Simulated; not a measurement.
**Photoemission of amorphous Ga2O3**

Aim: make a small model of amorphous Ga2O3 and see how disorder spreads its core levels and valence spectrum.

Program: an electronic-structure code. Level of theory: DFT, PBE, plane-wave PAW, scalar-relativistic; PAW set soft_1. Results are calculated unless marked as measured.

This is a report of a sequence of runs, with most program output left out.

## 1. Starting point

The cell holds 35 atoms: 14 Ga and 21 O. Its edges and angles: a = 7.436 Å, b = 7.436 Å, c = 7.436 Å, α = 90.0°, β = 90.0°, γ = 90.0°. How the cell was made: glass; density 5.3 g/cm³; hottest run set to 3000 K; random start, relaxed, three short dynamics runs, relaxed.

## 2. Relaxation

Random starting positions are first pushed apart, with loose settings.

input.yaml

```yaml
crystal:
  lattice:
    - [7.4356147782, 0.0, 0.0]
    - [0.0, 7.4356147782, 0.0]
    - [0.0, 0.0, 7.4356147782]
  atoms:
    - { symbol: Ga, position: [0.5381643515, 0.3432708698, 0.3690672398] }
    - { symbol: Ga, position: [0.3744967656, 0.9874449902, 0.6327562726] }
    - { symbol: Ga, position: [0.0088958055, 0.9787675622, 0.8270030258] }
    - { symbol: Ga, position: [0.7852109593, 0.048083487, 0.2074392662] }
    - { symbol: Ga, position: [0.8498656311, 0.4324948117, 0.6274679337] }
    - { symbol: Ga, position: [0.7594665768, 0.5398572043, 0.1068800786] }
    - { symbol: Ga, position: [0.3618555214, 0.3120410174, 0.8812891944] }
    - { symbol: Ga, position: [0.9092304262, 0.7674444127, 0.5336816651] }
[... 23 atom lines left out ...]
    - { symbol: O, position: [0.3565653264, 0.6101496054, 0.0128713157] }
    - { symbol: O, position: [0.804464362, 0.808528638, 0.2045988788] }
    - { symbol: O, position: [0.829633619, 0.376789991, 0.89782272] }
    - { symbol: O, position: [0.4032342631, 0.8535696098, 0.3892438127] }
kpoints:
  mp_grid: { grid: [1, 1, 1] }
scf:
  occupations: { method: fermi_dirac, width: 0.1 }
  n_extra_bands: 23
hamiltonian:
  xc: pbe
  pseudopotentials: { kind: paw, paw: { folder: soft_1 } }
output:
  forces: true
basis:
  ecutwfc: 320
relax:
  f_tol: 0.2
  max_steps: 25
```

Command:

```sh
dft run input.yaml --threads 8 --pin off --max-ram 23552MiB --backend cpu --events-out ev --progress --plain --runs-dir out
```

The job ended after 37 s (8 threads of Arm Neoverse V2, shared host; peak memory 0.47 GiB).

The run stopped without converging, so none of its numbers is a property of the system.

The program's message: “Error: geometry relaxation did not converge after 25 steps: max|allowed force component| = 4.78e-1 eV/Å (threshold 2.0e-1). Raise `relax.max_steps` over both its present limit and 25, loosen `relax.f_ …”

## 3. Dynamics at 3000 K

A short run with the thermostat set to 3000 K, starting from rest and too brief to equilibrate, lets the random network rearrange; the cutoff and mesh are cut down, since only a plausible structure is wanted. It starts from the last accepted geometry of the run before, which hadn't met its force target.

input.yaml

```yaml
crystal:
  lattice:
    - [7.4356147782, 0.0, 0.0]
    - [0.0, 7.4356147782, 0.0]
    - [0.0, 0.0, 7.4356147782]
  atoms:
    - { symbol: Ga, position: [0.60190006, 0.2341606, 0.42932281] }
    - { symbol: Ga, position: [0.43942809, 1.00634086, 0.6968411] }
    - { symbol: Ga, position: [0.06546843, 1.01689372, 0.8866706] }
    - { symbol: Ga, position: [0.78269439, 0.01339028, 0.17659468] }
    - { symbol: Ga, position: [0.82410469, 0.44947097, 0.77537059] }
    - { symbol: Ga, position: [0.68595606, 0.50513617, 0.13637877] }
    - { symbol: Ga, position: [0.37001809, 0.38787647, 0.82807343] }
    - { symbol: Ga, position: [0.90276678, 0.70407749, 0.42104172] }
[... 23 atom lines left out ...]
    - { symbol: O, position: [0.28846761, 0.53895127, 0.0158498] }
    - { symbol: O, position: [0.7153617, 0.73501333, 0.24218751] }
    - { symbol: O, position: [0.94982879, 0.57220985, 0.9526295] }
    - { symbol: O, position: [0.35505739, 0.87883251, 0.47406329] }
kpoints:
  mp_grid: { grid: [1, 1, 1] }
scf:
  occupations: { method: fermi_dirac, width: 0.1 }
  n_extra_bands: 23
hamiltonian:
  xc: pbe
  pseudopotentials: { kind: paw, paw: { folder: soft_1 } }
output:
  forces: true
basis:
  ecutwfc: 320
md:
  timestep: 1.5
  n_steps: 495
  ensemble: nvt_langevin
  temperature: 3000
  seed: 1
```

It took 9.9 min on 8 threads; peak memory 0.52 GiB.

Rows from the run:

| time (fs) | T (K) | potential (meV/atom) |
| --- | --- | --- |
| 0.0 | 0 | 0.0 |
| 49.5 | 1325 | 103.3 |
| 99.0 | 1951 | 182.1 |
| 148.5 | 2197 | 155.6 |
| 198.0 | 2306 | 267.6 |
| 247.5 | 2509 | 234.6 |
| 297.0 | 2867 | 248.8 |
| 346.5 | 2223 | 293.2 |
| 396.0 | 3554 | 203.2 |
| 445.5 | 3697 | 182.9 |
| 495.0 | 2880 | 237.0 |
| 544.5 | 3055 | 162.4 |
| 594.0 | 2882 | 176.4 |
| 643.5 | 3091 | 220.3 |
| 693.0 | 2908 | 209.6 |
| 742.5 | 2282 | 278.6 |

Mean square displacement at the end: Ga 1.3 Å², O 2.4 Å².

Positions (Å) and forces (eV/Å) at 742.5 fs:

```xyz
35
Lattice="7.436 0.000 0.000 0.000 7.436 0.000 0.000 0.000 7.436" Properties=species:S:1:pos:R:3:forces:R:3 pbc="T T T"
Ga    3.702    2.141    4.585    2.534    1.627   -1.663
Ga    1.971    8.186    6.603   -0.092    2.713   -1.260
Ga   -1.482    8.089    5.112    0.605    1.714    0.045
Ga    5.176    0.528    1.578    1.511    0.446   -0.291
Ga    6.729    4.029    5.995   -1.158    0.022   -0.254
Ga    4.177    3.229    1.405    2.209    0.135   -4.365
Ga    2.377    4.319    6.607    1.078    0.968    0.220
Ga    5.759    5.527    3.266    0.506   -0.244    0.579
Ga    2.362    8.251    2.149   -1.564   -1.536    1.828
Ga    0.065    3.050    0.975   -1.706   -1.467    1.586
Ga    0.111    6.343    8.439   -0.545   -4.467    0.986
Ga    2.971    5.189    3.027   -0.090    0.313    0.712
Ga    4.393    6.083    6.303    1.107    1.081    3.676
Ga    1.125    2.907    4.188   -1.509   -0.302   -1.249
O     2.255    1.149    4.069   -2.306    1.342    0.595
O     6.826   -0.413    2.514   -3.177    2.094    2.042
O     9.979    6.625   -1.304    1.402   -2.808    0.643
O     0.880    0.264    0.395    0.513    4.383    0.964
O     5.477    7.753   -0.530   -2.065   -0.718   -0.023
O     5.986    2.359    1.422   -2.120   -2.137   -0.219
O     5.465    2.558    5.191   -0.639   -1.435    0.375
O     4.120    3.336    3.041   -1.562    2.251    4.927
O     6.957    4.294    4.175    0.623    0.717    0.862
O     3.293    1.672    8.315   -0.249   -2.199   -1.417
O     4.385    0.593    3.275    1.098    0.107   -0.102
O     7.995    2.153    5.959    0.331    0.408   -0.521
O     4.108    5.826    4.602    3.171   -0.903   -4.479
O     1.260    3.134    2.300    1.295   -1.838    3.502
O     2.487    4.064    4.853   -0.873   -1.420   -1.537
O    -1.243    4.906    1.554    0.254   -2.059    0.868
O     4.075    3.800    7.160   -0.652    1.805   -2.459
O     1.132    4.229    0.377    0.932    3.433   -2.520
O     4.097    5.689    1.438   -0.284    1.224    0.991
O     6.557    5.731    6.979   -1.264   -2.338   -4.134
O     1.627    6.404    2.318    2.689   -0.910    1.091
```

The pair distribution g(r) has structure finer than the step of the table below, so its rows give means over 0.2 Å, whole bins alone (the curve runs from 0.0325 to 5.17 Å). Peaks (Å: height): O–O 2.31: 0.855, 2.63: 1.77, 2.83: 2.38, 2.96: 2.24, 4.13: 1.07, 4.39: 1.02, 5.04: 1.58; O–Ga 1.92: 4.87, 2.11: 2.77, 3.55: 1.19, 3.81: 1.99, 4.85: 1.29; Ga–Ga 2.70: 2.20, 2.83: 2.48, 3.16: 3.09, 3.42: 2.42, 3.81: 1.68, 4.65: 1.33, 4.91: 1.49.

From the last frames. Pair distribution g(r) against r; means over each step:

| r (Å) | O–O | O–Ga | Ga–Ga |
| --- | --- | --- | --- |
| 1.4 | 0 | 0 | 0 |
| 1.6 | 0 | 0.553 | 0 |
| 1.8 | 0 | 3.03 | 0 |
| 2.0 | 0 | 3.12 | 0 |
| 2.2 | 0.530 | 1.52 | 0 |
| 2.4 | 0.825 | 0.902 | 0 |
| 2.6 | 1.51 | 0.615 | 0.387 |
| 2.8 | 1.85 | 0.385 | 1.64 |
| 3.0 | 1.86 | 0.475 | 1.66 |
| 3.2 | 1.46 | 0.551 | 2.09 |
| 3.4 | 1.10 | 0.850 | 1.78 |
| 3.6 | 0.743 | 0.771 | 0.832 |
| 3.8 | 0.729 | 1.36 | 1.34 |
| 4.0 | 0.733 | 1.18 | 0.747 |
| 4.2 | 0.775 | 1.25 | 0.663 |
| 4.4 | 0.757 | 1.27 | 0.741 |
| 4.6 | 0.848 | 1.01 | 0.669 |
| 4.8 | 0.938 | 0.989 | 1.01 |
| 5.0 | 1.34 | 1.06 | 0.945 |

Beyond half the shortest lattice vector, 3.7 Å, g(r) counts periodic images.

Numbers from this step:

| Item | Value |
| --- | --- |
| free energy | -64860.1469 eV |
| energy at zero smearing | -64859.9747 eV |
| smearing term TS | 0.3443 eV |
| Fermi energy | 7.334 eV |
| gap by band count | 0.2240 eV |
| symmetry operations | 1 |

## 4. Dynamics at 1650 K

A short run with the thermostat set to 1650 K, starting from rest and too brief to equilibrate, lets it settle further; the cutoff and mesh are cut down, since only a plausible structure is wanted.

input.yaml

```yaml
crystal:
  lattice:
    - [7.4356147782, 0.0, 0.0]
    - [0.0, 7.4356147782, 0.0]
    - [0.0, 0.0, 7.4356147782]
  atoms:
    - { symbol: Ga, position: [0.4978593572, 0.2879559174, 0.6166594719] }
    - { symbol: Ga, position: [0.2651063956, 1.1008752128, 0.8880611077] }
    - { symbol: Ga, position: [-0.1993171047, 1.087809342, 0.6875530247] }
    - { symbol: Ga, position: [0.6961654504, 0.071020245, 0.2122763593] }
    - { symbol: Ga, position: [0.9049486807, 0.5418072767, 0.8062651712] }
    - { symbol: Ga, position: [0.5616930219, 0.4343067939, 0.1889390911] }
    - { symbol: Ga, position: [0.3197182198, 0.5808811553, 0.8886269026] }
    - { symbol: Ga, position: [0.7744903125, 0.7432567861, 0.4392536528] }
[... 23 atom lines left out ...]
    - { symbol: O, position: [0.15229067, 0.5687277999, 0.0507597624] }
    - { symbol: O, position: [0.5509527043, 0.7651454809, 0.193433296] }
    - { symbol: O, position: [0.8818361098, 0.770723194, 0.9385284422] }
    - { symbol: O, position: [0.2187916329, 0.8613140641, 0.3117345515] }
kpoints:
  mp_grid: { grid: [1, 1, 1] }
scf:
  occupations: { method: fermi_dirac, width: 0.1 }
  n_extra_bands: 23
hamiltonian:
  xc: pbe
  pseudopotentials: { kind: paw, paw: { folder: soft_1 } }
output:
  forces: true
basis:
  ecutwfc: 320
md:
  timestep: 1.5
  n_steps: 396
  ensemble: nvt_langevin
  temperature: 1650
  seed: 1
```

The job ended after 5.8 min (8 threads; peak memory 0.48 GiB).

Rows from the run:

| time (fs) | T (K) | potential (meV/atom) |
| --- | --- | --- |
| 0.0 | 0 | 0.0 |
| 39.0 | 1810 | -186.9 |
| 79.5 | 1910 | -258.9 |
| 118.5 | 1817 | -281.9 |
| 159.0 | 2022 | -340.9 |
| 198.0 | 1740 | -333.0 |
| 237.0 | 1736 | -350.7 |
| 277.5 | 1736 | -340.6 |
| 316.5 | 1665 | -328.8 |
| 357.0 | 1560 | -344.4 |
| 396.0 | 1695 | -321.0 |
| 435.0 | 1780 | -349.6 |
| 475.5 | 1576 | -333.8 |
| 514.5 | 1642 | -331.3 |
| 555.0 | 1837 | -387.3 |
| 594.0 | 1262 | -315.5 |

Mean square displacement at the end: Ga 0.78 Å², O 0.83 Å².

Positions (Å) and forces (eV/Å) at 594.0 fs:

```xyz
35
Lattice="7.436 0.000 0.000 0.000 7.436 0.000 0.000 0.000 7.436" Properties=species:S:1:pos:R:3:forces:R:3 pbc="T T T"
Ga    3.292    2.894    4.150    1.038   -0.305   -0.844
Ga    1.070    8.438    6.513    0.426   -1.780    0.066
Ga   -2.321    7.964    5.225    0.178   -2.730   -2.375
Ga    5.475    0.630    1.732   -1.116   -1.463    1.894
Ga    5.955    3.290    6.201   -2.630    1.356    0.104
Ga    3.185    3.211    0.679   -1.828    0.241    1.791
Ga    0.831    5.238    6.276    0.971    0.415   -0.364
Ga    6.166    5.719    3.633   -1.247    0.676    1.750
Ga    1.979    8.211    2.173    0.862   -1.614   -0.812
Ga   -0.140    2.926    1.465   -0.506    1.268   -2.710
Ga    0.246    5.764    8.876    0.261   -2.360   -1.694
Ga    3.125    5.841    3.456   -0.919   -1.272    0.031
Ga    4.914    5.709    7.600    2.005    2.832   -0.227
Ga    0.812    3.242    4.302   -1.500    1.020   -0.381
O     1.958    2.071    5.201    0.084   -0.693   -0.958
O     6.347    0.198    3.620   -0.302   -0.270    0.749
O     8.180    6.866   -1.984    0.730    1.262    0.621
O     0.401   -0.146    0.559    0.184    2.750    1.006
O     5.158    7.545   -0.462   -0.630   -1.061    1.540
O     5.579    2.348    1.466   -0.268    0.657   -0.870
O     4.838    2.274    4.880    1.479    1.453    1.962
O     3.465    4.010    2.616   -0.475   -0.761    0.484
O     6.723    4.400    4.913    1.158   -1.255   -0.091
O     2.659    1.419    7.791   -0.911    0.725    1.049
O     3.775    0.885    2.980   -2.393   -0.180   -0.412
O     7.450    2.563    6.806    0.462   -1.575    0.835
O     4.356    5.985    4.778    1.288    0.891   -0.308
O     0.790    2.093    2.731    1.116   -0.143    1.026
O     2.066    4.522    4.965    0.442   -0.081   -1.388
O    -0.485    4.389    2.550    0.900    0.815   -0.514
O     4.377    4.112    7.150   -0.398   -1.723   -1.602
O     1.517    4.389    0.549    0.668   -0.575   -0.308
O     5.147    6.166    2.036   -1.272    0.368   -2.710
O     6.673    5.073    7.215   -1.235    0.050    1.644
O     1.488    6.188    2.630    3.379    3.061    2.014
```

From the last frames. Pair distribution g(r) against r; read off at these points:

| r (Å) | O–O | O–Ga | Ga–Ga |
| --- | --- | --- | --- |
| 0.03 | 0 | 0 | 0 |
| 0.23 | 0 | 0 | 0 |
| 0.36 | 0 | 0 | 0 |
| 0.55 | 0 | 0 | 0 |
| 0.75 | 0 | 0 | 0 |
| 0.94 | 0 | 0 | 0 |
| 1.07 | 0 | 0 | 0 |
| 1.27 | 0 | 0 | 0 |
| 1.46 | 0 | 0 | 0 |
| 1.66 | 0 | 0 | 0 |
| 1.79 | 0 | 3.87 | 0 |
| 1.98 | 0 | 3.26 | 0 |
| 2.18 | 0 | 0.540 | 0 |
| 2.31 | 0 | 0.240 | 0 |
| 2.50 | 0.727 | 0.545 | 0.307 |
| 2.70 | 2.42 | 0.674 | 0.704 |
| 2.83 | 3.81 | 0.427 | 0.641 |
| 2.90 | 2.21 | 0.408 | 1.30 |
| 3.03 | 2.27 | 0.140 | 2.73 |
| 3.22 | 0.769 | 0.453 | 2.10 |
| 3.42 | 0.831 | 0.678 | 2.14 |
| 3.48 | 2.05 | 0.741 | 1.64 |
| 3.55 | 1.11 | 0.748 | 1.48 |
| 3.74 | 0.489 | 0.580 | 1.10 |
| 3.81 | 0.905 | 1.45 | 0.576 |
| 3.94 | 0.478 | 1.23 | 1.24 |
| 4.13 | 0.685 | 0.852 | 0.0376 |
| 4.26 | 0.439 | 1.73 | 0.883 |
| 4.46 | 0.617 | 1.13 | 0.710 |
| 4.59 | 1.23 | 0.955 | 0.671 |
| 4.65 | 0.843 | 1.30 | 0.711 |
| 4.85 | 0.922 | 0.810 | 0.437 |
| 4.98 | 1.00 | 0.803 | 0.880 |
| 5.17 | 1.40 | 0.591 | 1.10 |

Beyond half the shortest lattice vector, 3.7 Å, g(r) counts periodic images.

This step gave:

| Property | Result |
| --- | --- |
| free energy | -64871.1900 eV |
| energy at zero smearing | -64871.1678 eV |
| smearing term TS | 0.04438 eV |
| Fermi energy | 7.679 eV |
| gap by band count | 0.7955 eV |

## 5. Dynamics at 300 K

A short run with the thermostat set to 300 K, starting from rest and too brief to equilibrate, lets it settle further; the cutoff and mesh are cut down, since only a plausible structure is wanted.

input.yaml

```yaml
crystal:
  lattice:
    - [7.4356147782, 0.0, 0.0]
    - [0.0, 7.4356147782, 0.0]
    - [0.0, 0.0, 7.4356147782]
  atoms:
    - { symbol: Ga, position: [0.4427526412, 0.3891461886, 0.5581324262] }
    - { symbol: Ga, position: [0.143933285, 1.1347658663, 0.8758891911] }
    - { symbol: Ga, position: [-0.3121214647, 1.0709981447, 0.7027176812] }
    - { symbol: Ga, position: [0.7362980379, 0.0847224261, 0.2329032198] }
    - { symbol: Ga, position: [0.8008404112, 0.4424523444, 0.8339446141] }
    - { symbol: Ga, position: [0.4284039856, 0.4318282126, 0.0913142975] }
    - { symbol: Ga, position: [0.1117610006, 0.7044606042, 0.8440659135] }
    - { symbol: Ga, position: [0.8293014057, 0.7691260904, 0.4886314031] }
[... 23 atom lines left out ...]
    - { symbol: O, position: [0.2039921636, 0.590299619, 0.0738668979] }
    - { symbol: O, position: [0.6922179805, 0.8292651369, 0.2738217161] }
    - { symbol: O, position: [0.897474783, 0.6823234378, 0.9702904176] }
    - { symbol: O, position: [0.200146974, 0.8322543039, 0.3537334401] }
kpoints:
  mp_grid: { grid: [1, 1, 1] }
scf:
  occupations: { method: fermi_dirac, width: 0.1 }
  n_extra_bands: 23
hamiltonian:
  xc: pbe
  pseudopotentials: { kind: paw, paw: { folder: soft_1 } }
output:
  forces: true
basis:
  ecutwfc: 320
md:
  timestep: 1.5
  n_steps: 264
  ensemble: nvt_langevin
  temperature: 300
  seed: 1
```

The job ended after 3.2 min (8 threads; peak memory 0.47 GiB).

The trajectory, sampled:

| time (fs) | T (K) | potential (meV/atom) |
| --- | --- | --- |
| 0.0 | 0 | 0.0 |
| 27.0 | 773 | -115.3 |
| 52.5 | 692 | -136.9 |
| 79.5 | 552 | -147.8 |
| 105.0 | 458 | -152.6 |
| 132.0 | 371 | -161.1 |
| 159.0 | 486 | -177.3 |
| 184.5 | 441 | -176.7 |
| 211.5 | 378 | -172.9 |
| 237.0 | 389 | -175.3 |
| 264.0 | 500 | -199.4 |
| 291.0 | 361 | -184.4 |
| 316.5 | 366 | -191.3 |
| 343.5 | 390 | -203.3 |
| 369.0 | 344 | -200.6 |
| 396.0 | 328 | -196.2 |

Mean square displacement at the end: Ga 0.19 Å², O 0.31 Å².

Positions (Å) and forces (eV/Å) at 396.0 fs:

```xyz
35
Lattice="7.436 0.000 0.000 0.000 7.436 0.000 0.000 0.000 7.436" Properties=species:S:1:pos:R:3:forces:R:3 pbc="T T T"
Ga    3.301    2.555    4.131    0.453   -0.970   -0.481
Ga    1.330    8.622    6.654   -1.019    0.398    0.403
Ga   -2.518    7.586    5.123   -0.160   -0.497   -0.922
Ga    4.957    0.533    2.224    0.661    0.262    0.574
Ga    5.806    3.321    6.042    0.363   -1.784    0.044
Ga    3.321    3.396    0.840    0.317   -0.160    0.621
Ga    1.327    5.576    6.127    0.677    0.016   -1.118
Ga    5.890    5.449    3.294   -0.705    0.583    1.240
Ga    1.786    8.188    2.011    0.311    2.288   -0.337
Ga   -0.514    2.738    1.419   -0.381   -0.759   -1.397
Ga    0.713    5.737    8.521   -0.314    0.811    1.489
Ga    2.843    5.512    3.439    0.342    1.452    0.862
Ga    5.327    5.860    7.585   -0.458   -0.245   -0.616
Ga    0.606    3.233    4.144   -0.012   -0.673   -0.392
O     1.803    2.354    5.219    0.198    0.734   -0.316
O     6.294   -0.048    3.660   -1.382   -0.843    0.178
O     9.288    7.221   -1.767    0.292   -0.643   -0.048
O     0.359    0.342    0.720    0.628   -1.665    0.594
O     4.823    7.435   -0.541    0.236   -0.441    0.378
O     5.214    2.200    1.689   -0.196    0.300   -0.054
O     4.683    2.034    5.187    0.559    0.536    0.549
O     3.261    3.881    2.775    0.186   -1.859   -0.848
O     6.378    3.907    4.416   -0.512    0.419    0.179
O     2.555    1.748    7.986    0.562    0.502    0.409
O     3.431    0.868    3.264   -0.938    0.167   -0.307
O     7.177    2.437    6.993   -0.010    0.924   -0.406
O     4.301    5.703    4.579    0.649    0.493   -0.321
O     0.681    2.085    2.677   -0.224    1.312    0.692
O     1.401    4.834    4.448    0.423    0.528    0.395
O    -0.501    4.538    2.009    0.584    0.943   -0.111
O     4.790    4.043    7.321   -0.708    1.380    0.359
O     2.172    4.820    0.286   -0.501    0.045   -0.590
O     4.610    6.183    1.873    0.874   -0.626   -0.212
O     7.099    5.482    6.984   -0.719   -0.396   -0.886
O     1.682    6.526    2.494   -0.077   -2.532    0.398
```

From the last frames. Table of pair distribution g(r) by r; read off at these points:

| r (Å) | O–O | O–Ga | Ga–Ga |
| --- | --- | --- | --- |
| 0.03 | 0 | 0 | 0 |
| 0.16 | 0 | 0 | 0 |
| 0.29 | 0 | 0 | 0 |
| 0.42 | 0 | 0 | 0 |
| 0.62 | 0 | 0 | 0 |
| 0.75 | 0 | 0 | 0 |
| 0.88 | 0 | 0 | 0 |
| 1.01 | 0 | 0 | 0 |
| 1.14 | 0 | 0 | 0 |
| 1.27 | 0 | 0 | 0 |
| 1.40 | 0 | 0 | 0 |
| 1.53 | 0 | 0 | 0 |
| 1.72 | 0 | 0.360 | 0 |
| 1.85 | 0 | 10.8 | 0 |
| 1.98 | 0 | 3.47 | 0 |
| 2.11 | 0 | 0.239 | 0 |
| 2.24 | 0 | 0 | 0 |
| 2.37 | 0 | 0.114 | 0 |
| 2.50 | 0.636 | 0.136 | 0.511 |
| 2.70 | 2.78 | 0.147 | 0 |
| 2.83 | 1.67 | 0.240 | 0.961 |
| 2.90 | 2.89 | 0.128 | 1.76 |
| 2.96 | 1.33 | 0.342 | 1.90 |
| 3.09 | 2.60 | 0.716 | 3.02 |
| 3.22 | 1.51 | 0.474 | 3.40 |
| 3.35 | 1.47 | 0.838 | 0.971 |
| 3.48 | 0.706 | 0.847 | 2.38 |
| 3.68 | 0.464 | 1.06 | 0.949 |
| 3.81 | 0.689 | 1.06 | 0 |
| 3.94 | 0.809 | 1.72 | 0.662 |
| 4.07 | 0.276 | 0.983 | 1.05 |
| 4.20 | 0.437 | 1.20 | 0.401 |
| 4.33 | 0.472 | 1.22 | 0.548 |
| 4.46 | 0.431 | 1.81 | 1.13 |
| 4.59 | 0.894 | 1.49 | 0.579 |
| 4.78 | 1.26 | 0.617 | 1.51 |
| 4.91 | 0.827 | 0.744 | 0.877 |
| 5.04 | 1.57 | 0.631 | 1.03 |
| 5.17 | 1.29 | 0.487 | 0.863 |

Beyond half the shortest lattice vector, 3.7 Å, g(r) counts periodic images.

Numbers from this step:

```yaml
free_energy: -64878.0571 eV
energy_at_zero_smearing: -64878.0566 eV
smearing_term_ts: 0.001057 eV
fermi_energy: 7.694 eV
gap_by_band_count: 1.715 eV
```

(Continued in part 2 of 2.)

[Logs are printed without paths, hosts, clocks, repeated set-up lines and the standing remarks that a program may print on its own settings, such as how far it seeks lower states.]

[Hosts, paths, dates, database ids (printed as entryN), source tags and the programs' standing remarks are cut or masked in the printed files.]

[Maps of the electrostatic potential energy from the program leave out the sawtooth potential of an applied field or a dipole correction, so their vacuum need not be flat; work functions include it.]
